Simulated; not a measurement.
# GeS2 monolayer (2H) under biaxial strain in the plane of the sheet, part 2 of 2

Wanted: the shifts of the zone-centre modes of GeS2 monolayer (2H) with strain.

DFT PBE, scalar-relativistic, plane waves, PAW; PAW set soft_1.

So far, highest optical mode at the zone centre (no LO-TO term) (cm⁻¹): step 4 (zone-centre response at rest) 361; step 6 (strain 5 %) 339.

## 7. A member of the series: biaxial strain of -3 % in the plane of the sheet

The cell takes a biaxial strain of -3 % in the plane of the sheet. The cell is held, and the atoms relax in it.

input.yaml reads:

```yaml
crystal:
  lattice:
    - [3.2825398364, 0.0, 0.0]
    - [-1.6412699182, 2.8427628873, 0.0]
    - [0.0, 0.0, 30.0]
  atoms:
    - { symbol: Ge, position: [0.3333333333, 0.6666666667, 0.3333333333] }
    - { symbol: S, position: [0.6666666667, 0.3333333333, 0.3846868355] }
    - { symbol: S, position: [0.6666666667, 0.3333333333, 0.2819798312] }
  periodic: [true, true, false]
kpoints:
  mp_grid: { grid: [15, 15, 1] }
hamiltonian:
  xc: pbe
  pseudopotentials: { kind: paw, paw: { folder: soft_1 } }
scf:
  occupations: { method: methfessel_paxton, width: 0.2 }
output:
  forces: true
  stress: true
  eigenvalues: true
relax:
  adjacent_minimum: "off"
  f_tol: 0.001
  max_steps: 60
```

Started as:

```bash
dft run input.yaml --threads 4 --pin off --max-ram 16384MiB --backend cpu --events-out ev --progress --plain --runs-dir out
```

Elapsed: 14 s, on 4 threads of Arm Neoverse V1, shared host; peak memory 0.58 GiB; 52 s of CPU time.

No atom moved by 0.005 Å in the relaxation.

Numbers from this step:

- area per atom: 3.11 Å²

The largest force component left is 0.18 meV/Å.

## 8. Modes of this member: biaxial strain of -3 % in the plane of the sheet

The zone-centre modes follow for biaxial strain of -3 % in the plane of the sheet.

input.yaml, the sections that differ from step 7:

```yaml
crystal:
  lattice:
    - [3.2825398364, 0.0, 0.0]
    - [-1.6412699182, 2.8427628873, 0.0]
    - [0.0, 0.0, 30.0]
  atoms:
    - { symbol: Ge, position: [0.3333333333, 0.6666666667, 0.3333333333] }
    - { symbol: S, position: [0.6666666667, 0.3333333333, 0.384848177] }
    - { symbol: S, position: [0.6666666667, 0.3333333333, 0.2818184897] }
  periodic: [true, true, false]
output:
  eigenvalues: true
phonons:
  method: dfpt
# kpoints, hamiltonian, scf: as in step 7
# relax: removed
```

Run time: 46 s. Hardware: 4 threads; peak memory 1.4 GiB.

This step gave:

```
sum-rule residual before enforcement                    : 3.09e-5 eV/Å²
highest optical mode at the zone centre (no LO-TO term) : 345.4 cm⁻¹
lowest optical zone-centre mode                         : -166.1 cm⁻¹
```

Patterns of degenerate modes are one choice out of their space. Modes at Γ, with each element's share of the kinetic energy (negative means imaginary):

```
mode  frequency (cm⁻¹)  symmetry  Ge %  S %
   1            -166.1       E''     0  100
   2            -166.1       E''     0  100
   3               0.0  acoustic    53   47
   4               0.0  acoustic    53   47
   5               0.0  acoustic    53   47
   6             193.5        E'    47   53
   7             193.5        E'    47   53
   8             331.8      A2''    47   53
   9             345.4       A1'     0  100
```

The lowest optical mode is imaginary, 166.1i cm⁻¹, so the energy falls along it, and the highest lies at 345.4 cm⁻¹.

For the highest optical mode at the zone centre (no LO-TO term), step 4 gave 361 cm⁻¹; this run, with strain -3 %, gives 345 cm⁻¹ (-4 %).

## 9. The series together

The members are set side by side, also those not shown above.

Energies are extrapolated to zero smearing, and E0 is that at rest; imaginary frequencies occur in the series; the cell is clamped and the atoms are relaxed; all runs use 15×15×1 k points and Methfessel-Paxton smearing of 0.2 eV. State of the crystal along the series:

```
strain (%)  E - E0 (meV/atom)
        -3              24.13
        -2              10.62
        -1              2.664
         0                  0
         1              2.356
         2              9.525
         3              21.38
         4              37.39
         5              56.78
```

Optical modes are counted from below at rest and tracked from member to member by their patterns, and modes that stay within 0.3 cm⁻¹ of each other stand once; labels, where given, are those at rest; imaginary frequencies occur in the series; the cell is clamped and the atoms are relaxed; all runs use 15×15×1 k points and Methfessel-Paxton smearing of 0.2 eV. Optical modes along the series:

```
strain (%)  optical mode 1 E'' (cm⁻¹)  optical mode 2 E' (cm⁻¹)  optical mode 3 A2'' (cm⁻¹)  optical mode 4 A1' (cm⁻¹)
        -3                     -166.1                     193.5                       331.8                      345.4
        -2                     -176.8                     188.4                       335.1                      351.8
        -1                     -186.1                     182.8                       335.9                      356.4
         0                     -194.4                     176.6                       334.4                      360.7
         1                     -202.2                     169.7                       330.4                      365.8
         2                     -209.6                     161.9                       324.1                      367.9
         3                     -215.8                     154.6                       318.2                      356.9
         4                     -219.7                     148.7                       315.5                      344.6
         5                     -222.1                     143.8                         314                        339
```

Value and slope at zero strain of a cubic (a lower polynomial where under five rows exist) through the rows within 2 % of rest. Slopes at rest:

```
               mode  frequency (cm⁻¹)  shift per percent of strain (cm⁻¹)
  optical mode 2 E'             176.6                               -6.54
optical mode 3 A2''             334.4                               -2.75
 optical mode 4 A1'             361.1                                4.95
```

## 10. Summary of results

```
members                                                          : 9
highest optical mode at the zone centre (no LO-TO term), at rest : 360.7 cm⁻¹
optical mode 2 E', shift per percent                             : -6.54 cm⁻¹
optical mode 3 A2'', shift per percent                           : -2.75 cm⁻¹
optical mode 4 A1', shift per percent                            : 4.95 cm⁻¹
```

**Reading.** Within 2 % of rest optical mode 3 A2'' and optical mode 4 A1' bend away from a straight line, so a single slope holds only near rest. The fastest shift in the table of slopes is -6.5 cm⁻¹ for each percent (optical mode 2 E'). A mode is imaginary at strain (%) -3, -2, -1, 0, 1, 2, 3, 4 and 5, where this structure is not a minimum. These are harmonic frequencies at zero temperature: anharmonic shifts, linewidths and thermal expansion are left out. With no gap, or one that is small against the smearing, the frequencies hang on the k mesh and the smearing, most of all near Kohn anomalies. A semilocal functional can close a gap that the real compound would have, so the metallic treatment may be an artefact of the level. The starting cell was built on a prototype and not taken from a measurement. Only the zone centre was solved, so an instability at another wavevector cannot show here.

[Logs are printed without paths, hosts, clocks, repeated set-up lines and the standing remarks that a program may print on its own settings, such as how far it seeks lower states.]

[Hosts, paths, dates, database ids (printed as entryN), source tags and the programs' standing remarks are cut or masked in the printed files.]
